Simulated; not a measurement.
# From PBE to G0W0: PtS2 (1T monolayer), part 2 of 2

How far does one-shot GW move the PBE gap of PtS2 (1T monolayer)?

PBE, then G0W0 on it, plane waves, PAW. Known limits of the many-body steps: not at the basis limit; coarse mesh for a sheet; no spin polarisation; d states lean on the start; no spin-orbit coupling.

So far. Step 3 (Bands along the symmetry lines): The gap is indirect, with the least direct gap 0.12 eV higher.

**4. One-shot GW**

Now the one-shot GW correction: screening in the RPA, then the self-energy of the levels asked for. This step takes PAW set soft_1 files.

This step: G0W0 on PBE, plane waves, PAW; PAW set soft_1.

The input, input.yaml:

```yaml
crystal:
  lattice:
    - [3.5414836412, 0.0, 0.0]
    - [-1.7707418206, 3.0670148003, 0.0]
    - [0.0, 0.0, 28.2]
  atoms:
    - { symbol: Pt, position: [0.0, 0.0, 0.5] }
    - { symbol: S, position: [0.3333333333, 0.6666666667, 0.5440355586] }
    - { symbol: S, position: [0.6666666667, 0.3333333333, 0.4559644414] }
  periodic: [true, true, false]
kpoints:
  mp_grid: { grid: [6, 6, 1] }
hamiltonian:
  xc: pbe
  pseudopotentials: { kind: paw, paw: { folder: soft_1 } }
scf:
  occupations: { method: fixed }
  convergence: { dr2_threshold: 1.0e-10 }
gw:
  n_empty_bands: 451
  ecut_chi: 75.0
  qp_bands: [v2, c2]
  qp_kpoints: band_edges
  screening: { model: contour_deformation }
```

Launch:

```bash
dft run input.yaml --threads 4 --pin off --max-ram 17510MiB --backend cpu --events-out ev --progress --plain --runs-dir out
```

Numbers of over 12 decimals in the logs are rounded to 6 here.

The program printed:

```text
[...]
Crystal: 3 atoms, lattice volume = 306.302 Å³
Basis set: ecut = 420 eV, 5945 PW (Γ)
Bands: 19, of which v1, the nominal top of the filled ones, is band 15 counted from 1 (14 counted from 0)
Symmetry: 12 space group operations
[...]
k-points: 7 of 36
[...]
SCF iter   1: F=—  HF=-14331.269527 eV  |F-HF|=—  |Δ(HF+E_count)|=         —  Δρ=4.34e-2  dr2=7.02e0  ethr=3.10e-3  ⟨swp⟩=7.4  Hψ=866  notcnv=0  defer=13
[...]
SCF iter  11: F=-14329.938232 eV  HF=-14329.938232 eV  |F-HF|=7.28e-12  |Δ(HF+E_count)|=  3.71e-10  Δρ=8.96e-8  dr2=4.47e-11  ethr=1.00e-12  ⟨swp⟩=16.6  Hψ=1248  notcnv=0
SCF 1 converged in 11 iterations: F = -14329.938232 eV  dr2 = 4.47e-11
[...]
G₀W₀ screening: q 1/7
[... further progress lines ...]
SCF converged after 11 iterations
Free energy (F): -14329.938232 eV
[...]
Internal energy: -14329.938232 eV  (E = F + TS)
E sigma→0 (E₀):  -14329.938232 eV
Fermi energy:    -6.361809 eV
[...]
--- Band table (eV; the first three rows and the last of 7) ---
  k-point 0: bands = [... 11 lower, -7.1736, -7.0592, -6.5914, -6.5914, -3.1066, -3.1066, -0.9152, -0.5577]
  k-point 1: bands = [... 11 lower, -8.0823, -6.6554, -6.5233, -6.3691, -4.2808, -3.4440, -0.2270, -0.0345]
  k-point 2: bands = [... 11 lower, -8.4689, -7.5309, -7.1639, -6.7909, -4.1524, -3.4843, -0.6169, 1.0073]
  k-point 6: bands = [... 11 lower, -8.8130, -8.6499, -7.0465, -7.0465, -4.1750, -4.1750, 0.5215, 2.6079]
--- G₀W₀: contour deformation, 7 samples at zero and on the imaginary axis and 1 off it, 36 q-points, 451 empty bands' worth ---
  eigenvalues of the whole cell's RPA ε∞ on this k-mesh (on a slab, of 1 + 4πα/V) = 1.1518, 3.4460, 3.4460; static W/v taken at q = 0 is 0.505474
  bands read: the sum over 466 bands ends inside a degenerate multiplet in 1 slot, whose members it reads at an even weight; the widest, k=0: bands 466 to 467 (counted from 1) at 1/2 each
  gw.qp_kpoints: band_edges: 6 of 7 stored k-points solved, in 1 pass; an edge of the gap read off the rows below is read off those points alone
    valence top: of the k-points left out ik 3 came nearest to being solved in a further pass, in band 15 (counted from 1, as in the quasiparticle table): it holds the edge there only if its correction is more favourable than any solved in that band by at least 1.365 eV; those differ by 0.074 eV
    conduction bottom: of the k-points left out ik 3 came nearest to being solved in a further pass, in band 16 (counted from 1, as in the quasiparticle table): it holds the edge there only if its correction is more favourable than any solved in that band by at least 0.813 eV; those differ by 0.061 eV
    ik  band        ε_KS         Σx   Σc(E_QP)       V_xc       Z   E_QP_lin       E_QP  E_QP is
     0    14     -6.5914   -18.2854     1.6020   -16.3569  0.7147    -6.9213    -6.9180  root
     0    15     -6.5914   -18.2854     1.6020   -16.3569  0.7147    -6.9213    -6.9180  root
     0    16     -3.1066   -16.8649    -3.2335   -20.8220  0.6950    -2.3502    -2.3830  root
     0    17     -3.1066   -16.8649    -3.2335   -20.8220  0.6950    -2.3502    -2.3830  root
     1    14     -6.5233   -20.3636     1.9993   -18.0281  0.7172    -6.8630    -6.8594  root
     1    15     -6.3691   -23.1560     2.6825   -20.0957  0.7146    -6.7515    -6.7468  root
     1    16     -4.2808   -16.2214    -2.7753   -19.6590  0.7282    -3.6044    -3.6185  root
     1    17     -3.4440   -16.3573    -3.2174   -20.3067  0.7044    -2.6866    -2.7119  root
     2    14     -7.1639   -22.7216     2.7253   -19.6272  0.7099    -7.5382    -7.5331  root
     2    15     -6.7909   -22.1953     2.7747   -19.0203  0.7038    -7.1972    -7.1911  root
     2    16     -4.1524   -16.7612    -2.9056   -20.3411  0.7225    -3.4625    -3.4781  root
     2    17     -3.4843   -16.3585    -3.2956   -20.3912  0.7026    -2.7215    -2.7472  root
     4    14     -6.8138   -24.6060     3.1615   -21.0582  0.7067    -7.2057    -7.2001  root
     4    15     -6.3618   -20.7628     2.2436   -18.1412  0.7134    -6.7444    -6.7398  root
     4    16     -4.2518   -15.3777    -2.9567   -19.0023  0.7246    -3.5690    -3.5839  root
     4    17     -4.1371   -16.5749    -3.0447   -20.3238  0.7220    -3.4155    -3.4328  root
     5    14     -7.6211   -22.7148     3.2177   -19.0917  0.6867    -8.0351    -8.0266  root
     5    15     -6.7930   -23.4598     2.8950   -20.1803  0.7086    -7.1829    -7.1776  root
     5    16     -4.1828   -15.9901    -2.9498   -19.6141  0.7216    -3.4929    -3.5086  root
     5    17     -3.6557   -17.1427    -3.3831   -21.2638  0.7067    -2.8936    -2.9178  root
     6    14     -7.0465   -25.6496     3.4836   -21.7720  0.7029    -7.4466    -7.4405  root
     6    15     -7.0465   -25.6496     3.4836   -21.7720  0.7029    -7.4466    -7.4405  root
     6    16     -4.1750   -16.2100    -3.1321   -20.0417  0.7195    -3.4579    -3.4754  root
     6    17     -4.1750   -16.2100    -3.1321   -20.0417  0.7195    -3.4579    -3.4754  root
```

The job ended after 1.9 min (4 threads of Arm Neoverse V1, shared host; peak memory 2.5 GiB).

Numbers from this step:

```yaml
bands_summed: 466
plane_waves_in_the_screening_matrix: 477
q_points_in_the_mesh: 36
g0w0_gap_on_the_mesh: 3.121 eV
k_of_the_valence_top: 0.1667, 0.1667, 0
k_of_the_conduction_bottom: 0, 0.1667, 0
starting_gap_on_the_mesh: 2.081 eV
z_at_the_valence_top: 0.7134
z_at_the_conduction_bottom: 0.7282
least_direct_g0w0_gap_on_the_computed_points: 3.128 eV
```

The gap on the mesh goes from 2.08 eV to 3.12 eV, a correction of +1.04 eV. Between the two edge states, bare exchange in place of the xc potential would open the gap by 6.06 eV, and correlation takes back 5.02 eV. The start differs from the 1.82 eV found before because this mesh misses an edge.

Limits: finite bands, cutoff and mesh; coarse mesh for a sheet; no spin polarisation; d states lean on the start; no spin-orbit coupling. v1 is the top filled band, c1 the lowest empty one. The levels before and after the correction (eV, zero at the valence-band top of each column):

```
           conduction bottom  valence top
Kohn-Sham               2.08         0.00
     G0W0               3.12         0.00
```

```
                        level  occupation  energy (eV)
Kohn-Sham      (0 0.167 0) v2           2       -0.161
Kohn-Sham      (0 0.167 0) v1           2       -0.007
Kohn-Sham      (0 0.167 0) c1           0        2.081
Kohn-Sham      (0 0.167 0) c2           0        2.918
Kohn-Sham  (0.167 0.167 0) v2           2       -0.452
Kohn-Sham  (0.167 0.167 0) v1           2        0.000
Kohn-Sham  (0.167 0.167 0) c1           0        2.110
Kohn-Sham  (0.167 0.167 0) c2           0        2.225
     G0W0      (0 0.167 0) v2           2       -0.120
     G0W0      (0 0.167 0) v1           2       -0.007
     G0W0      (0 0.167 0) c1           0        3.121
     G0W0      (0 0.167 0) c2           0        4.028
     G0W0  (0.167 0.167 0) v2           2       -0.460
     G0W0  (0.167 0.167 0) v1           2        0.000
     G0W0  (0.167 0.167 0) c1           0        3.156
     G0W0  (0.167 0.167 0) c2           0        3.307
```

The parts of the quasiparticle energy at the two band edges (eV; QP = start + Σx + Σc − Vxc):

```
 run               edge  start      Σx     Σc     Vxc     Z     QP
G0W0        valence top  -6.36  -20.76   2.24  -18.14  0.71  -6.74
G0W0  conduction bottom  -4.28  -16.22  -2.78  -19.66  0.73  -3.62
```

**5. Spin-orbit coupling**

Spin-orbit coupling can split or shift the edges; a non-collinear run measures by how much.

This step: DFT, PBE with spin-orbit coupling, plane waves, PAW; PAW set soft_1.

The input, input.yaml:

```yaml
crystal:
  lattice:
    - [3.5414836412, 0.0, 0.0]
    - [-1.7707418206, 3.0670148003, 0.0]
    - [0.0, 0.0, 28.2]
  atoms:
    - { symbol: Pt, position: [0.0, 0.0, 0.5] }
    - { symbol: S, position: [0.3333333333, 0.6666666667, 0.5440355586] }
    - { symbol: S, position: [0.6666666667, 0.3333333333, 0.4559644414] }
  periodic: [true, true, false]
kpoints:
  mp_grid: { grid: [6, 6, 1] }
  band_path:
    path:
      - [0.0, 0.0, 0.0]
      - [0.5, 0.0, 0.0]
      - [0.3333333333, 0.3333333333, 0.0]
      - [0.15, 0.0, 0.0]
      - [0.25, 0.0, 0.0]
      - [0.2, 0.0, 0.0]
    npoints: 1
hamiltonian:
  xc: pbe
  pseudopotentials: { kind: paw_fr, paw: { folder: soft_1 } }
scf:
  occupations: { method: fixed }
  n_extra_bands: 10
magnetization:
  noncollinear: true
  spin_orbit: true
output:
  eigenvalues: true
  forces: true
  stress: true
```

The program printed:

```text
[...]
non-collinear run that drives no moment, with spin-orbit: no starting moment large enough to seed its density (crystal.atoms[].spin), no starting occupations that ask for one, no magnetisation constraint and no magnetic field, so the semilocal B_xc is pinned to zero
Crystal: 3 atoms, lattice volume = 306.302 Å³
Basis set: ecut = 420 eV, 5945 PW (Γ), exchange–correlation on 48×48×384 points (8 copies of the dense FFT grid, shifted against one another)
Bands: 40, of which v1, the nominal top of the filled ones, is band 30 counted from 1 (29 counted from 0)
Symmetry: 12 space group operations + 12 with time reversal
[...]
k-points: 7 of 36
Projection manifold: j_resolved (fully-relativistic pseudo-atomic orbitals)
[...]
SCF iter   1: F=—  HF=-14366.114445 eV  |F-HF|=—  |Δ(HF+E_count)|=         —  Δρ=4.46e-2  dr2=7.70e0  dr2_m=0.00e0 (ungated)  ethr=3.10e-3  |M|=0.00e0 ∫|m|=0.00e0 μB  |m|>n=0.0e0 m-floor=0.0e0 τ_xc=0.0e0  β_m=0.30  ⟨swp⟩=7.6  Hψ=798  notcnv=0  defer=42
[...]
SCF iter   8: F=-14364.640617 eV  HF=-14364.640617 eV  |F-HF|=1.05e-8  |Δ(HF+E_count)|=   1.40e-7  Δρ=4.74e-6  dr2=4.64e-8  dr2_m=0.00e0 (ungated)  ethr=3.33e-10  |M|=0.00e0 ∫|m|=0.00e0 μB  |m|>n=0.0e0 m-floor=0.0e0 τ_xc=0.0e0  ⟨swp⟩=34.6  Hψ=1851  notcnv=0
SCF 1 converged in 8 iterations: F = -14364.640617 eV  dr2 = 4.64e-8
[...]
SCF converged after 8 iterations
Magnetization: |M| = 0.0000 μB,  M = (+0.0000, +0.0000, +0.0000) μB
Absolute magnetization: 0.0000 μB (∫|m|)
  site 0: m = (+0.0000, +0.0000, +0.0000) μB, |m| = 0.0000 μB  (R = 0.99 Å)
  site 1: m = (+0.0000, +0.0000, +0.0000) μB, |m| = 0.0000 μB  (R = 0.99 Å)
  site 2: m = (+0.0000, +0.0000, +0.0000) μB, |m| = 0.0000 μB  (R = 0.99 Å)
Free energy (F): -14364.640617 eV
[...]
Internal energy: -14364.640617 eV  (E = F + TS)
E sigma→0 (E₀):  -14364.640617 eV
Fermi energy:    -6.288492 eV
[...]
--- Forces (eV/Å), atoms counted from 1 ---
  atom   1  Pt    -0.00000000     0.00000000     0.00000000
  atom   2  S     -0.00000000    -0.00000000     0.08879710
  atom   3  S      0.00000000     0.00000000    -0.08879710
  max |Σ_I F_I| component: 1.73e-18 eV/Å
--- 2D stress c σ (N/m, compression-positive) ---
        1.307137      -0.000000       0.000000
        0.000000       1.307137       0.000000
        0.000000       0.000000       0.000000
  P = ½ c Tr σ = 1.3071 N/m
--- Band table (eV; the first three rows and the last of 7) ---
  k-point 0: bands = [... 26 lower, -6.7191, -6.7191, -6.5061, -6.5061, -3.2299, -3.2299, -2.9748, -2.9748, ... 6 higher]
  k-point 1: bands = [... 26 lower, -6.5729, -6.5729, -6.2885, -6.2885, -4.2698, -4.2698, -3.4267, -3.4267, ... 6 higher]
  k-point 2: bands = [... 26 lower, -7.1582, -7.1582, -6.6969, -6.6969, -4.1309, -4.1309, -3.4677, -3.4677, ... 6 higher]
  k-point 6: bands = [... 26 lower, -7.1366, -7.1366, -6.9387, -6.9387, -4.1938, -4.1938, -4.1022, -4.1022, ... 6 higher]
  ° read free of the cell's end (the report's vacuum.weakly_bound_levels)
```

It took 9.5 s on 4 threads; peak memory 1.1 GiB; 36 s of CPU time.

Numbers from this step:

* gap: 1.779 eV
* valence top at: k = (0.150, 0.000, 0.000)
* conduction bottom at: k = (0.250, 0.000, 0.000)
* least direct gap: 1.860 eV
* cell height: 28.20 Å
* thickness between outer atoms: 2.484 Å
* ionisation potential (top face): 6.288 eV
* electron affinity (top face): 4.509 eV

The gap stands −0.04 eV against PBE.

With spin-orbit coupling the PBE gap goes from 1.819 eV to 1.779 eV, a change of −0.040 eV, read at the same corners and edge points and on the mesh. Added to the G0W0 gap, 3.121 eV, it gives 3.082 eV.

**6. Results**

| Property | Result |
| --- | --- |
| PBE gap | 1.82 eV, indirect |
| G0W0 gap on the mesh | 3.12 eV, from k = (0.167, 0.167, 0.000) to k = (0.000, 0.167, 0.000) |
| with the spin-orbit change | 3.08 eV |
| GW settings | 6×6×1 mesh, 451 empty bands, screening to 75 eV, PAW set soft_1 files |
| known limits | not at the basis limit; coarse mesh for a sheet; no spin polarisation; d states lean on the start |

The starting gap on the GW mesh lies 0.26 eV above that of the first step, which used other files or more points, so the gap over the zone is lower by roughly that much. The correction moves the gap on the mesh from 2.08 eV to 3.12 eV (+1.04 eV): the valence edge shifts by −0.38 eV and the conduction edge by +0.66 eV on the run's own scale; in a sheet such absolute shifts are far from their band limit. Z is 0.71 and 0.73 at the edges, as usual for well-defined quasiparticles. The GW step took 1.9 min, about 49 times the 2.3 s of the PBE step. The run is at finite bands, cutoff and mesh; with a second rung (197 bands and 41 eV gave 3.08 eV, 466 bands and 75 eV 3.12 eV), a line in one over the bands estimates the limit at 3.15 eV on this mesh. The mesh in the plane is coarse for a sheet; gap and any exciton binding can still move on denser ones. The runs have no spin polarisation. For a closed low-spin shell that is the natural state; where a d or f shell is open it is a constraint, and the gap is then not the crystal's own. With d states at the gap, one-shot GW leans hard on its start.

[Paths, hosts, dates, memory and timing lines, banners, echoed tables and standing remarks are left out of the program output.]

[Logs are printed without paths, hosts, clocks, repeated set-up lines and the standing remarks that a program may print on its own settings, such as how far it seeks lower states.]

[Runs of the session that timed out or met a known fault of the program may be left out.]

[Cells called generated may have been cut or substituted from an entry of the Crystallography Open Database or the Materials Project.]

[Hosts, paths, dates, database ids (printed as entryN), source tags and the programs' standing remarks are cut or masked in the printed files.]
